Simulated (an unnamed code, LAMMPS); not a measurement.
# Settings and their price: amorphous Si0.3C0.7 (518 atoms)

Density of this cell: 2.89 g/cm³. The cell holds 518 atoms: 155 Si and 363 C. Its edges and angles: a = 17.099 Å, b = 17.099 Å, c = 17.099 Å, α = 90.0°, β = 90.0°, γ = 90.0°. 518 atoms (155 Si, 363 C) placed at random at 2.89 g/cm³, melted at 4500 K for 10 ps at fixed volume with the Erhart-Albe potential (Erhart and Albe, Phys. Rev. B 71, 035211 (2005)). Quenched from 4500 K to 100 K at 500 K/ps and fixed volume, held 5 ps.

Geometry: as built.

Reference run: Kohn-Sham DFT, PBE, PAW (set soft_2), plane waves (unnamed code), cutoff 420 eV, Γ point, fermi-dirac smearing of 0.025 eV.

| Item | Value |
| --- | --- |
| r.m.s. force component | 1.021 eV/Å |
| pressure | 4.252 GPa |
| gap (highest filled to lowest empty level) | 0.0124 eV |
| SCF cycles | 10 |
| time | 5.9 s on 1 × NVIDIA GB200 with 32 threads of Arm Neoverse V2, shared host |

Variants, in no order:
A. functional LDA
B. functional HSE06, support functions
C. functional PBEsol

In doubt: the hybrid run may have settled on a false gap or state (in some of the runs), so the values of those runs are not to be relied on; a hybrid run on one k-point (in some of the runs), which bears on gaps, levels and energies.

Q: Order the variants from the smallest to the largest r.m.s. change of the forces.

C, A, B.

| variant | Δ force, r.m.s. (meV/Å) | share of r.m.s. force (%) |
| --- | --- | --- |
| C. functional PBEsol | 42.8 | 4.19 |
| A. functional LDA | 97.2 | 9.52 |
| B. functional HSE06, support functions | 197 | 19.3 |

[Hosts, paths, dates, database ids (printed as entryN), source tags and the programs' standing remarks are cut or masked in the printed files.]
